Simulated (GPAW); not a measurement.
# Quasiparticle gap of SnCl2 (2H monolayer) in GPAW

How does a plane-wave GW calculation on SnCl2 (2H monolayer) run from the first input to the gap?

Program: GPAW 26.7.0. Level of theory: LDA and many-body steps on it, plane waves. Results are calculated unless marked as measured.

This is a report of a sequence of runs, with most program output left out.

### 1. Set-up

The cell holds 3 atoms: 1 Sn and 2 Cl. Its edges and angles: a = 3.128 Å, b = 3.128 Å, c = 14.100 Å, α = 90.0°, β = 90.0°, γ = 120.0°. Vacuum lies along c.

The start is a generated structure, not a measured one.

### 2. Relaxation

This step: GPAW 26.7.0; DFT, LDA, plane waves, PAW.

Gaps follow bond lengths, so the structure is brought to rest first.

run.py reads:

```python
import json
import numpy as np
from gpaw.mpi import world
from ase import Atoms
from ase.constraints import FixSymmetry
from ase.filters import FrechetCellFilter
from ase.optimize import BFGS
from gpaw import GPAW, PW, FermiDirac

atoms = Atoms(['Sn', 'Cl', 'Cl'],
    cell=[[3.1281878000, 0.0000000000, 0.0000000000],
      [-1.5640939000, 2.7090901026, 0.0000000000],
      [0.0000000000, 0.0000000000, 14.1000000000]],
    scaled_positions=[[0.3333333333, 0.6666666667, 0.5000000000],
      [0.6666666667, 0.3333333333, 0.6083082837],
      [0.6666666667, 0.3333333333, 0.3916917163]],
    pbc=(True, True, False))
atoms.set_constraint(FixSymmetry(atoms))
atoms.calc = GPAW(mode=PW(550),
    xc='LDA',
    kpts={'size': (9, 9, 1), 'gamma': True},
    occupations=FermiDirac(0.02),
    convergence={'density': 1e-5},
    txt='relax.txt')
steps = []
opt = BFGS(FrechetCellFilter(atoms, mask=[1, 1, 0, 0, 0, 1]), logfile='bfgs.log')
opt.attach(lambda: steps.append([atoms.get_potential_energy(), atoms.cell[:], atoms.positions.copy(), atoms.get_forces()]))
converged = opt.run(fmax=0.03, steps=50)
res = {'converged': bool(converged), 'steps': steps, 'cell': atoms.cell[:], 'frac': atoms.get_scaled_positions()}

if world.rank == 0:
    with open('result.json', 'w') as f:
        json.dump(res, f, default=lambda x: x.tolist())
```

Run with:

```console
$ mpirun -n 4 gpaw python run.py
```

Run time: 68 s. Hardware: 4 MPI ranks of Arm Neoverse V1, shared host; peak memory 1.1 GiB.

Relaxation path:

```
step  energy less that of the first step (eV)  largest force (eV/Å)
   1                                   0.0000                7.6486
   2                                  -2.1039                4.6853
   3                                  -3.9132                1.1133
   4                                  -4.1796                0.0954
   5                                  -4.2376                0.3375
   6                                  -4.2566                0.4772
   7                                  -4.2915                0.6187
   8                                  -4.3497                0.6960
   9                                  -4.4249                0.6156
  10                                  -4.4851                0.3345
  11                                  -4.5051                0.0351
  12                                  -4.5050                0.0034
```

The atoms that moved most (Å):

```
atom     dx     dy      dz  length
 Cl3  0.000  0.000  -0.162   0.162
 Cl2  0.000  0.000   0.162   0.162
```

The relaxed structure:

```xyz
3
Lattice="3.9127 0.0000 0.0000 -1.9563 3.3885 0.0000 0.0000 0.0000 14.1000" Properties=species:S:1:pos:R:3
Sn    0.0000    2.2590    7.0500
Cl    1.9563    1.1295    8.7395
Cl    1.9563    1.1295    5.3605
```

### 3. Ground state

The ground-state density comes first.

run.py reads:

```python
import json
import numpy as np
from gpaw.mpi import world
from ase import Atoms
from gpaw import GPAW, PW, FermiDirac

atoms = Atoms(['Sn', 'Cl', 'Cl'],
    cell=[[3.9126721553, 0.0000000000, 0.0000000000],
      [-1.9563360776, 3.3884734832, 0.0000000000],
      [0.0000000000, 0.0000000000, 14.1000000000]],
    scaled_positions=[[0.3333333333, 0.6666666667, 0.5000000000],
      [0.6666666667, 0.3333333333, 0.6198206987],
      [0.6666666667, 0.3333333333, 0.3801793013]],
    pbc=(True, True, False))
calc = GPAW(mode=PW(450),
    xc='LDA',
    kpts={'size': (9, 9, 1), 'gamma': True},
    occupations=FermiDirac(0.001),
    nbands=-7,
    convergence={'density': 1e-6, 'bands': -3},
    maxiter=100,
    txt='gs.txt')
atoms.calc = calc
res = {'energy': atoms.get_potential_energy()}
kpts = calc.get_ibz_k_points()
res['kpts'] = kpts
res['eigenvalues'] = [calc.get_eigenvalues(kpt=k) for k in range(len(kpts))]
res['n_electrons'] = calc.get_number_of_electrons()
calc.write('gs.gpw')

if world.rank == 0:
    with open('result.json', 'w') as f:
        json.dump(res, f, default=lambda x: x.tolist())
```

Run with:

```console
$ mpirun -n 4 gpaw python run.py
```

Wall time 7.7 s (4 MPI ranks); peak memory 0.73 GiB.

This step gave:

```
total energy               : -11.53 eV
gap                        : 2.512 eV
k of the valence top       : 0.4444, -0.2222, 0
k of the conduction bottom : 0.4444, 0, 0
least direct gap           : 2.567 eV
```

The gap is indirect, with the least direct gap 0.06 eV higher.

### 4. Empty states on the mesh, 9×9×1 mesh, 313 bands

The sums over transitions need many empty states on a uniform mesh; this step solves for them.

run.py reads:

```python
import json
import numpy as np
from gpaw.mpi import world
from gpaw import GPAW

calc = GPAW('gs.gpw').fixed_density(kpts={'size': (9, 9, 1), 'gamma': True},
    parallel={'domain': 1, 'band': 1},
    txt='nscf.txt')
calc.diagonalize_full_hamiltonian(nbands=313)
calc.write('full.gpw', mode='all')
res = {}
kpts = calc.get_ibz_k_points()
res['kpts'] = kpts
res['eigenvalues'] = [calc.get_eigenvalues(kpt=k) for k in range(len(kpts))]
res['n_electrons'] = calc.get_number_of_electrons()

if world.rank == 0:
    with open('result.json', 'w') as f:
        json.dump(res, f, default=lambda x: x.tolist())
```

Run with:

```console
$ mpirun -n 4 gpaw python run.py
```

Elapsed: 3 min, on 4 MPI ranks; peak memory 5.9 GiB.

This step gave:

```
gap                                                           : 2.512 eV
k of the valence top                                          : 0.4444, -0.2222, 0
k of the conduction bottom                                    : 0.4444, 0, 0
least direct gap                                              : 2.567 eV
k points computed                                             : 12
lowest point of the top converged band, above the valence top : 79.3354 eV
```

On this mesh the gap is 2.512 eV.

### 5. Screening and self-energy, 9×9×1 mesh, 141 bands, screening to 48 eV

G0W0 replaces the xc potential by the self-energy, built once from these orbitals. Only a window of levels is corrected, while the sums run over the empty bands that the input names.

This step: G0W0 on LDA, plane waves, PAW.

run.py reads:

```python
import json
import numpy as np
from gpaw.mpi import world
from gpaw.response.g0w0 import G0W0

gw = G0W0('full.gpw',
    filename='gw',
    kpts=[0, 6, 7, 9],
    bands=(12, 16),
    ecut=48,
    nbands=141,
    truncation='2D',
    integrate_gamma='sphere',
    q0_correction=True,
    frequencies={'type': 'nonlinear', 'domega0': 0.15, 'omega2': 15.0},
    eta=0.1,
    nblocksmax=True)
gw.calculate()
res = {mode: {k: v for k, v in r.items() if k != 'sigma_eskwn'}
       for mode, r in gw.all_results.items()}

if world.rank == 0:
    with open('result.json', 'w') as f:
        json.dump(res, f, default=lambda x: x.tolist())
```

Run with:

```console
$ mpirun -n 4 gpaw python run.py
```

Run time: 3 min. Hardware: 4 MPI ranks; peak memory 2.1 GiB; 12 min of CPU time.

This step gave:

* G0W0 gap on the mesh: 4.199 eV
* least direct G0W0 gap on the computed points: 4.324 eV
* Z at the valence top: 0.7620
* Z at the conduction bottom: 0.7951
* starting gap on the mesh: 2.512 eV
* k of the valence top: 0.3333, 0.3333, 0
* k of the conduction bottom: 0.4444, 0, 0

The gap on the mesh goes from 2.51 eV to 4.20 eV, a correction of +1.69 eV.

Limits: finite bands, cutoff and mesh; no spin-orbit coupling. v1 is the top filled band, c1 the lowest empty one. Levels before and after the correction, in eV, zero at the valence-band top of each column:

|  | conduction bottom | valence top |
| --- | --- | --- |
| Kohn-Sham | 2.51 | 0.00 |
| G0W0 | 4.20 | 0.00 |

|  | level | energy (eV) |
| --- | --- | --- |
| Kohn-Sham | (0.333 0.333 0) v2 | -1.405 |
| Kohn-Sham | (0.333 0.333 0) v1 | -0.002 |
| Kohn-Sham | (0.333 0.333 0) c1 | 2.565 |
| Kohn-Sham | (0.333 0.333 0) c2 | 4.845 |
| Kohn-Sham | (0.444 0 0) v2 | -1.472 |
| Kohn-Sham | (0.444 0 0) v1 | -0.379 |
| Kohn-Sham | (0.444 0 0) c1 | 2.512 |
| Kohn-Sham | (0.444 0 0) c2 | 4.465 |
| G0W0 | (0.333 0.333 0) v2 | -1.766 |
| G0W0 | (0.333 0.333 0) v1 | 0.000 |
| G0W0 | (0.333 0.333 0) c1 | 4.324 |
| G0W0 | (0.333 0.333 0) c2 | 6.854 |
| G0W0 | (0.444 0 0) v2 | -1.836 |
| G0W0 | (0.444 0 0) v1 | -0.423 |
| G0W0 | (0.444 0 0) c1 | 4.199 |
| G0W0 | (0.444 0 0) c2 | 6.436 |

### 6. Where the time went

Times are wall times on 4 MPI ranks of Arm Neoverse V1, shared host, good to a factor of about two.

```csv
step,time,share,memory (GiB)
relaxation,68 s,16 %,1.1
ground state,7.7 s,2 %,0.73
empty states on the mesh,3 min,42 %,5.9
screening and self-energy,3 min,41 %,2.1
```

### 7. Summary of results

| Item | Value |
| --- | --- |
| LDA gap | 2.51 eV, indirect |
| G0W0 gap on the mesh | 4.20 eV |
| GW settings | 9×9×1 mesh, 141 bands, screening to 48 eV, full frequency, Hilbert transform |
| known limits | not at the basis limit; no spin-orbit coupling |

G0W0 moves the gap on the mesh from 2.51 eV to 4.20 eV (+1.69 eV), with Z of 0.76 and 0.80 at the edges. Bands and cutoff are finite, so the gap is not at the basis limit. The miss can reach some tenths of an eV and take either sign; the mesh is an error of its own. These stock PAW sets were not made for GW. The many-body steps are scalar-relativistic: spin-orbit coupling is not in them.

[Paths, hosts, dates, memory and timing lines, banners, echoed tables and standing remarks are left out of the program output.]

[Logs are printed without paths, hosts, clocks, repeated set-up lines and the standing remarks that a program may print on its own settings, such as how far it seeks lower states.]

[Runs of the session that timed out or met a known fault of the program may be left out.]

[Hosts, paths, dates, database ids (printed as entryN), source tags and the programs' standing remarks are cut or masked in the printed files.]
